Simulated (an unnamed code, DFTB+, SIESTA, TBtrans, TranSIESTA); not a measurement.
# Transport through Pt chain with one bond drawn out by 0.8 Å

A study of how the conductance of Pt chain with one bond drawn out by 0.8 Å changes with the level of theory. The current runs along the third cell vector; the first and last atoms are layers of the leads.

Program: SIESTA 5.4.2, TranSIESTA 5.4.2, TBtrans 5.4.2, the unnamed code and DFTB+ 25.1. Level of theory: PBE, numerical atomic orbitals (DZP), PseudoDojo norm-conserving files converted to PSML; other levels are named step by step, in the first sound run; inputs show where later runs differ. Results are calculated unless marked as measured.

Most raw output is cut from this account.

## 1. Starting point

The cell holds 12 atoms: 12 Pt. Cell: a = 9.000 Å, b = 9.000 Å, c = 29.600 Å, α = 90.0°, β = 90.0°, γ = 90.0°. Regions: left electrode layer, 4 atoms (4 Pt); scattering region, 4 atoms (4 Pt); right electrode layer, 4 atoms (4 Pt). Vacuum lies along a and b. The structure's axis is c.

Coordinates:

```cif
data_structure
_symmetry_space_group_name_H-M 'P 1'
_symmetry_Int_Tables_number 1
_cell_length_a 9.0000
_cell_length_b 9.0000
_cell_length_c 29.6000
_cell_angle_alpha 90.000
_cell_angle_beta 90.000
_cell_angle_gamma 90.000
_cell_volume 2397.60
loop_
_atom_site_label
_atom_site_type_symbol
_atom_site_fract_x
_atom_site_fract_y
_atom_site_fract_z
_atom_site_occupancy
Pt1 Pt 0.50000 0.50000 0.04054 1
Pt2 Pt 0.50000 0.50000 0.12162 1
Pt3 Pt 0.50000 0.50000 0.20270 1
Pt4 Pt 0.50000 0.50000 0.28378 1
Pt5 Pt 0.50000 0.50000 0.36486 1
Pt6 Pt 0.50000 0.50000 0.44595 1
Pt7 Pt 0.50000 0.50000 0.55405 1
Pt8 Pt 0.50000 0.50000 0.63514 1
Pt9 Pt 0.50000 0.50000 0.71622 1
Pt10 Pt 0.50000 0.50000 0.79730 1
Pt11 Pt 0.50000 0.50000 0.87838 1
Pt12 Pt 0.50000 0.50000 0.95946 1
```

## 2. Bulk run of the lead

First the electrode alone: a periodic run of one principal layer, saved for the self-energies. Its Fermi level is the reference for all that follows.

The input, ELEC.fdf:

```
SystemLabel ELEC
NumberOfAtoms 4
NumberOfSpecies 1
%block ChemicalSpeciesLabel
  1 78 Pt
%endblock ChemicalSpeciesLabel
LatticeConstant 1.0 Ang
%block LatticeVectors
  9.000000 0.000000 0.000000
  0.000000 9.000000 0.000000
  0.000000 0.000000 9.600000
%endblock LatticeVectors
AtomicCoordinatesFormat Ang
%block AtomicCoordinatesAndAtomicSpecies
  4.500000 4.500000 1.200000 1
  4.500000 4.500000 3.600000 1
  4.500000 4.500000 6.000000 1
  4.500000 4.500000 8.400000 1
%endblock AtomicCoordinatesAndAtomicSpecies
XC.Functional GGA
XC.Authors PBE
PAO.BasisSize DZP
PAO.EnergyShift 0.01 Ry
PAO.SplitNorm 0.15
Mesh.Cutoff 300 Ry
ElectronicTemperature 300 K
Spin non-polarized
MaxSCFIterations 200
SCF.MustConverge true
SCF.DM.Tolerance 0.0001
SCF.H.Tolerance 0.001 eV
SCF.Mixer.Method Pulay
SCF.Mixer.Weight 0.1
SCF.Mixer.History 10
WriteMullikenPop 1
%block kgrid.MonkhorstPack
  1 0 0 0.0
  0 1 0 0.0
  0 0 32 0.0
%endblock kgrid.MonkhorstPack
Diag.ParallelOverK true
TS.HS.Save true
```

Launch:

```console
> OMP_NUM_THREADS=1 siesta ELEC.fdf > dzp.lead.out
```

This step gave:

| Quantity | Value |
| --- | --- |
| free energy | -14195.3203 eV |
| Fermi energy | -5.133 eV |
| orbitals | 76 |
| largest coupling past the next principal layer | 0 eV |

SIESTA lists orbital radii in bohr. The longest on the lead's atoms, 6.39 bohr, is 3.38 Å, so two such orbitals overlap up to 6.77 Å; the nearest atoms of layers two apart are 12.00 Å apart. The projectors of the pseudopotentials let the Hamiltonian reach a little farther than the overlap.

A principal layer may touch only the next one. The stored Hamiltonian has no element past the next layer.

## 3. The junction at zero bias, case PBE, DZP

This step: PBE, numerical atomic orbitals (DZP), PseudoDojo norm-conserving files converted to PSML; open system by non-equilibrium Green functions (TranSIESTA 5.4.2).

Now the junction itself. A periodic cycle gives a start, then the density is found from Green functions with open boundaries, summed on a complex contour that starts below the deepest valence shell.

The input, DEV.fdf:

```
SystemLabel DEV
NumberOfAtoms 12
NumberOfSpecies 1
%block ChemicalSpeciesLabel
  1 78 Pt
%endblock ChemicalSpeciesLabel
LatticeConstant 1.0 Ang
%block LatticeVectors
  9.000000 0.000000 0.000000
  0.000000 9.000000 0.000000
  0.000000 0.000000 29.600000
%endblock LatticeVectors
AtomicCoordinatesFormat Ang
%block AtomicCoordinatesAndAtomicSpecies
  4.500000 4.500000 1.200000 1
  4.500000 4.500000 3.600000 1
  4.500000 4.500000 6.000000 1
  4.500000 4.500000 8.400000 1
  4.500000 4.500000 10.800000 1
  4.500000 4.500000 13.200000 1
  4.500000 4.500000 16.400000 1
  4.500000 4.500000 18.800000 1
  4.500000 4.500000 21.200000 1
  4.500000 4.500000 23.600000 1
  4.500000 4.500000 26.000000 1
  4.500000 4.500000 28.400000 1
%endblock AtomicCoordinatesAndAtomicSpecies
XC.Functional GGA
XC.Authors PBE
PAO.BasisSize DZP
PAO.EnergyShift 0.01 Ry
PAO.SplitNorm 0.15
Mesh.Cutoff 300 Ry
ElectronicTemperature 300 K
Spin non-polarized
MaxSCFIterations 200
SCF.MustConverge true
SCF.DM.Tolerance 0.002
SCF.H.Tolerance 0.03 eV
TS.SCF.DM.Tolerance 0.0001
TS.SCF.H.Tolerance 2.205e-04 Ry
SCF.Mixer.Method Pulay
SCF.Mixer.Weight 0.1
SCF.Mixer.History 10
WriteMullikenPop 1
%block kgrid.MonkhorstPack
  1 0 0 0.0
  0 1 0 0.0
  0 0 6 0.0
%endblock kgrid.MonkhorstPack
%block TS.Elecs
  Left
  Right
%endblock TS.Elecs
%block TS.Elec.Left
  HS ELEC.TSHS
  chemical-potential Left
  semi-inf-direction -A3
  electrode-position 1
  bulk true
  Eta 0.0001 eV
  Out-of-core true
  tbt.Out-of-core false
%endblock TS.Elec.Left
%block TS.Elec.Right
  HS ELEC.TSHS
  chemical-potential Right
  semi-inf-direction +A3
  electrode-position end -1
  bulk true
  Eta 0.0001 eV
  Out-of-core true
  tbt.Out-of-core false
%endblock TS.Elec.Right
%block TS.ChemPots
  Left
  Right
%endblock TS.ChemPots
%block TS.ChemPot.Left
  mu V/2
  contour.eq
    begin
      C-Left
      T-Left
    end
%endblock TS.ChemPot.Left
%block TS.Contour.C-Left
  part circle
  from -120.0 eV + V/2 to -10 kT + V/2
  points 40
  method g-legendre
%endblock TS.Contour.C-Left
%block TS.Contour.T-Left
  part tail
  from prev to inf
  points 10
  method g-fermi
%endblock TS.Contour.T-Left
%block TS.ChemPot.Right
  mu -V/2
  contour.eq
    begin
      C-Right
      T-Right
    end
%endblock TS.ChemPot.Right
%block TS.Contour.C-Right
  part circle
  from -120.0 eV - V/2 to -10 kT - V/2
  points 40
  method g-legendre
%endblock TS.Contour.C-Right
%block TS.Contour.T-Right
  part tail
  from prev to inf
  points 10
  method g-fermi
%endblock TS.Contour.T-Right
TS.Elecs.Neglect.Principal true
TS.Contours.Eq.Pole 2.5 eV
%block TS.Contours.nEq
  neq
%endblock TS.Contours.nEq
%block TS.Contour.nEq.neq
  part line
  from -|V|/2 - 5 kT to |V|/2 + 5 kT
  delta 0.02 eV
  method mid-rule
%endblock TS.Contour.nEq.neq
Diag.ParallelOverK true
SaveElectrostaticPotential true
DM.UseSaveDM true
SolutionMethod transiesta
TS.Voltage 0 eV
TS.SCF.dQ.Converge false
TS.Contours.nEq.Eta 0.005 eV
```

Launch:

```console
> OMP_NUM_THREADS=1 siesta DEV.fdf > dzp.scf0.out
```

This step gave:

| Property | Result |
| --- | --- |
| orbitals | 228 |
| excess charge of the open region | -0.00183 e |

The open region is not held to a fixed charge; it ends 0.0018 electron under neutrality, which is small.

## 4. Transmission at zero bias, case PBE, DZP

This step: PBE, numerical atomic orbitals (DZP), PseudoDojo norm-conserving files converted to PSML; open system by non-equilibrium Green functions (TBtrans 5.4.2).

With the Hamiltonian fixed, the transmission follows on an energy grid along the real axis; no further self-consistency is needed.

The input, TBT.fdf:

```
TS.Voltage 0 eV
%block TBT.k
  1 0 0 0.0
  0 1 0 0.0
  0 0 1 0.0
%endblock TBT.k
%block TBT.Contour.line
  from -2.0125 eV to 2.0125 eV
  delta 0.025 eV
  method mid-rule
%endblock TBT.Contour.line
TBT.T.Bulk true
TBT.DOS.Gf true
TBT.T.Eig 3
TBT.Elecs.Eta 0.0001 eV
TBT.DOS.A true
TBT.Current.Orb true
%include DEV.fdf
```

Launch:

```console
> OMP_NUM_THREADS=1 tbtrans TBT.fdf > dzp.tbt0.out
```

Numbers from this step:

```yaml
transmission_at_the_fermi_level: 1.842
open_channels_of_the_lead: 3.998
conductance: 1.837 G₀
thermopower: -1.414 μV/K
```

One spin. Table of transmission by energy, zero at the Fermi level:

```
energy (eV)  transmission
     -2.000         0.553
     -1.900         0.589
     -1.800         0.631
     -1.700         0.684
     -1.600         0.803
     -1.500         0.863
     -1.400         0.912
     -1.300         0.961
     -1.200          1.01
     -1.100          1.07
     -1.000          1.13
     -0.900          1.19
     -0.800          1.25
     -0.700          1.32
     -0.600          1.40
     -0.500          1.48
     -0.400          1.56
     -0.300          1.66
     -0.200          1.71
     -0.100          1.79
      0.000          1.84
      0.075          1.86
      0.100          1.86
      0.200          1.81
      0.300          1.64
      0.400          1.52
      0.500          1.43
      0.600          1.29
      0.700          1.03
      0.800         0.887
      0.900         0.892
      1.000         0.896
      1.100         0.900
      1.200         0.904
      1.300         0.908
      1.400         0.912
      1.500         0.917
      1.600         0.921
      1.700         0.925
      1.800         0.930
      1.900         0.934
      2.000         0.939
```

Mulliken DOS an atom, one spin over height of the atomic layer and energy from the Fermi level.

Ten even steps from '_' (0.06 states/eV) to '@' (4.65 states/eV), each cell a mean:
```
________
________
________
________
________
________
________
..____..
........
::::::::
::::::::
..::::..
..++++..
..====..
--------
++----++
@@::::@@
--::::--
........
........
__....__
__....__
```
Columns: height of the atomic layer (Å) from 10.8 to 18.8 (not evenly spaced); rows upwards: energy from the Fermi level (eV) from -2 to 2.

One spin. The open channels of the lead by energy, zero at the Fermi level:

energy (eV), open channels of the lead and a bar from the least value:
```
   -2.000       3.00 ############
   -1.900       3.00 ############
   -1.800       3.00 ############
   -1.700       3.00 ############
   -1.600       4.00 ##################
   -1.500       4.00 ##################
   -1.400       4.00 ##################
   -1.300       4.00 ##################
   -1.200       4.00 ##################
   -1.100       5.99 ##############################
   -1.000       5.99 ##############################
   -0.900       5.99 ##############################
   -0.800       5.99 ##############################
   -0.700       5.99 ##############################
   -0.600       5.99 ##############################
   -0.500       5.99 ##############################
   -0.400       5.99 ##############################
   -0.300       5.99 ##############################
   -0.200       4.00 ##################
   -0.100       4.00 ##################
    0.000       4.00 ##################
    0.100       4.00 ##################
    0.200       4.00 ##################
    0.300       4.00 ##################
    0.400       3.00 ############
    0.500       3.00 ############
    0.600       3.00 ############
    0.700       3.00 ############
    0.800       1.00 
    0.900       1.00 
    1.000       1.00 
    1.100       1.00 
    1.200       1.00 
    1.300       1.00 
    1.400       1.00 
    1.500       1.00 
    1.600       1.00 
    1.700       1.00 
    1.800       1.00 
    1.900       1.00 
    2.000       1.00
```

One spin; device region. Table of density of states, device by energy, zero at the Fermi level; read off at these points:

```
energy (eV)  density of states, device (states/eV)
      -2.00                                   1.57
      -1.90                                   1.53
      -1.80                                   1.52
      -1.70                                   1.54
      -1.60                                   2.60
      -1.50                                   3.35
      -1.40                                   3.48
      -1.30                                   3.46
      -1.20                                   3.39
      -1.10                                   14.9
      -1.00                                   11.7
      -0.90                                   9.52
      -0.80                                   8.09
      -0.70                                   7.07
      -0.60                                   6.35
      -0.50                                   5.92
      -0.40                                   5.86
      -0.30                                   6.57
      -0.22                                   6.96
      -0.20                                   4.28
      -0.10                                   4.62
       0.00                                   5.03
       0.10                                   5.42
       0.20                                   5.62
       0.30                                   4.85
       0.40                                   2.90
       0.50                                   2.80
       0.60                                   2.56
       0.70                                   1.82
       0.80                                  0.384
       0.90                                  0.369
       1.00                                  0.357
       1.10                                  0.347
       1.20                                  0.339
       1.30                                  0.332
       1.40                                  0.326
       1.50                                  0.321
       1.60                                  0.316
       1.70                                  0.313
       1.80                                  0.309
       1.90                                  0.307
       2.00                                  0.305
```

Table of eigenchannel transmission by energy, zero at the Fermi level:

```
energy (eV)  channel 1  channel 2 = channel 3
     -2.000      0.448                 0.0528
     -1.900      0.468                 0.0609
     -1.800      0.491                 0.0703
     -1.700      0.522                 0.0808
     -1.600      0.616                 0.0927
     -1.500      0.646                  0.106
     -1.400      0.661                  0.121
     -1.300      0.673                  0.137
     -1.200      0.684                  0.155
     -1.100      0.694                  0.175
     -1.000      0.703                  0.195
     -0.900      0.712                  0.217
     -0.800      0.721                  0.239
     -0.700      0.730                  0.262
     -0.600      0.739                  0.284
     -0.500      0.747                  0.306
     -0.400      0.756                  0.326
     -0.300      0.766                  0.344
     -0.200      0.776                  0.359
     -0.100      0.787                  0.371
      0.000      0.801                  0.378
      0.100      0.816                  0.379
      0.200      0.833                  0.372
      0.300      0.848                  0.357
      0.400      0.861                  0.328
      0.500      0.870                  0.281
      0.600      0.877                  0.204
      0.700      0.882                 0.0754
      0.800      0.887                 9.4e-9
      0.900      0.892                 1.0e-9
      1.000      0.896                2.7e-10
      1.100      0.900                1.1e-10
      1.200      0.904                5.1e-11
      1.300      0.908                2.8e-11
      1.400      0.912                1.7e-11
      1.500      0.917                1.1e-11
      1.600      0.921                7.6e-12
      1.700      0.925                5.6e-12
      1.800      0.930                4.3e-12
      1.900      0.934                3.5e-12
      2.000      0.939                3.0e-12
```

The conductance is 1.84 G0. The largest eigenchannels at the Fermi level pass 0.80, 0.38 and 0.38; of T(E_F) = 1.84, 0.29 runs in channels that were not listed. By hand: With G0 = 2e²/h = 77.48 µS, G = 1.84 × 77.48 µS = 142 µS, a resistance of 7.02 kΩ. Mott's formula S = −(π²k²T/3e) d ln T/dE has the factor 7.33 µV/K × eV at 300 K; T(−0.05 eV) = 1.818 and T(+0.05 eV) = 1.856 give a slope of 0.209 per eV and S ≈ -1.53 µV/K, against -1.41 from the full integral.

## 5. The same cell by plane waves

This step: PBE, plane waves with PAW; transmission by layers (unnamed code).

Plane waves have no basis tied to the atoms, so this run checks the orbital bases from outside. It uses PAW potentials and a periodic cell whose end atoms stand for the leads. Level: PBE, plane waves with PAW; transmission by layers.

The input, input.yaml:

```yaml
crystal:
  lattice:
    - [9.0, 0.0, 0.0]
    - [0.0, 9.0, 0.0]
    - [0.0, 0.0, 29.6]
  atoms:
    - { symbol: Pt, position: [0.5, 0.5, 0.0405405405] }
    - { symbol: Pt, position: [0.5, 0.5, 0.1216216216] }
    - { symbol: Pt, position: [0.5, 0.5, 0.2027027027] }
    - { symbol: Pt, position: [0.5, 0.5, 0.2837837838] }
    - { symbol: Pt, position: [0.5, 0.5, 0.3648648649] }
    - { symbol: Pt, position: [0.5, 0.5, 0.4459459459] }
    - { symbol: Pt, position: [0.5, 0.5, 0.5540540541] }
    - { symbol: Pt, position: [0.5, 0.5, 0.6351351351] }
    - { symbol: Pt, position: [0.5, 0.5, 0.7162162162] }
    - { symbol: Pt, position: [0.5, 0.5, 0.7972972973] }
    - { symbol: Pt, position: [0.5, 0.5, 0.8783783784] }
    - { symbol: Pt, position: [0.5, 0.5, 0.9594594595] }
kpoints:
  mp_grid: { grid: [1, 1, 3] }
hamiltonian:
  xc: pbe
scf:
  occupations: { method: fermi_dirac, width: 0.05 }
output:
  transmission:
    leads: [[0, 1]]
    e_range: [-2.0, 2.0]
    de: 0.05
    kmesh: [1, 1]
    reduced_basis: true
  write_potential: true
  write_density: true
  volumetric_format: npy
```

Launch:

```console
> dft run input.yaml --threads 1 --pin off --max-ram 4096MiB --backend cpu --events-out ev --progress --plain --runs-dir out
```

The job ended after 3.1 min (1 thread; peak memory 2.2 GiB).

Numbers from this step:

* free energy: -150243.2735 eV
* transmission at the Fermi level: 2.132

One spin. Table of transmission by energy, zero at the Fermi level:

```
energy (eV)  transmission
      -2.00         0.579
      -1.85         0.636
      -1.70         0.706
      -1.60         0.779
      -1.45         0.866
      -1.30         0.970
      -1.15          1.07
      -1.05          1.12
      -0.90          1.20
      -0.75          1.31
      -0.60          1.42
      -0.50          1.53
      -0.40          2.17
      -0.35          1.67
      -0.20          1.86
      -0.05          2.07
       0.00          2.13
       0.05          2.17
       0.20          1.96
       0.35          1.69
       0.50          1.47
       0.60          1.27
       0.75         0.985
       0.90         0.883
       1.05         0.886
       1.15         0.888
       1.30         0.893
       1.45         0.898
       1.60         0.904
       1.70         0.909
       1.85         0.916
       2.00         0.922
```

One spin. Table of open channels of the lead by energy, zero at the Fermi level:

```
energy (eV)  open channels of the lead
     -2.000                          3
     -1.800                          3
     -1.600                          3
     -1.400                          6
     -1.200                          6
     -1.000                          6
     -0.800                          6
     -0.600                          6
     -0.400                          6
     -0.200                          4
      0.000                          4
      0.200                          4
      0.400                          3
      0.600                          3
      0.800                          3
      1.000                          1
      1.200                          1
      1.400                          1
      1.600                          1
      1.800                          1
      2.000                          1
```

The transmission at the Fermi level is 2.13.

At the Fermi level the transmission is 2.13.

## 6. Self-consistent junction, 0 V, case basis SZ

This step: PBE, numerical atomic orbitals (SZ), PseudoDojo norm-conserving files converted to PSML; open system by non-equilibrium Green functions (TranSIESTA 5.4.2).

Changed here: basis SZ. A smaller basis is cheaper as a rule and a larger one more complete; the conductance shows what that is worth. The electrode was run again at this level first.

DEV.fdf, as its differences from that of step 3:

```diff
@@ -29,3 +29,3 @@
 XC.Authors PBE
-PAO.BasisSize DZP
+PAO.BasisSize SZ
 PAO.EnergyShift 0.01 Ry
```

Launch:

```console
> OMP_NUM_THREADS=1 siesta DEV.fdf > szp.scf0.out
```

Numbers from this step:

```
orbitals                         : 120
excess charge of the open region : 0.0018 e
```

The open region is not held to a fixed charge; it ends 0.0018 electron over neutrality, which is small.

[end of part 1 of 2]

[Logs are printed without paths, hosts, clocks, repeated set-up lines and the standing remarks that a program may print on its own settings, such as how far it seeks lower states.]

[Hosts, paths, dates, database ids (printed as entryN), source tags and the programs' standing remarks are cut or masked in the printed files.]
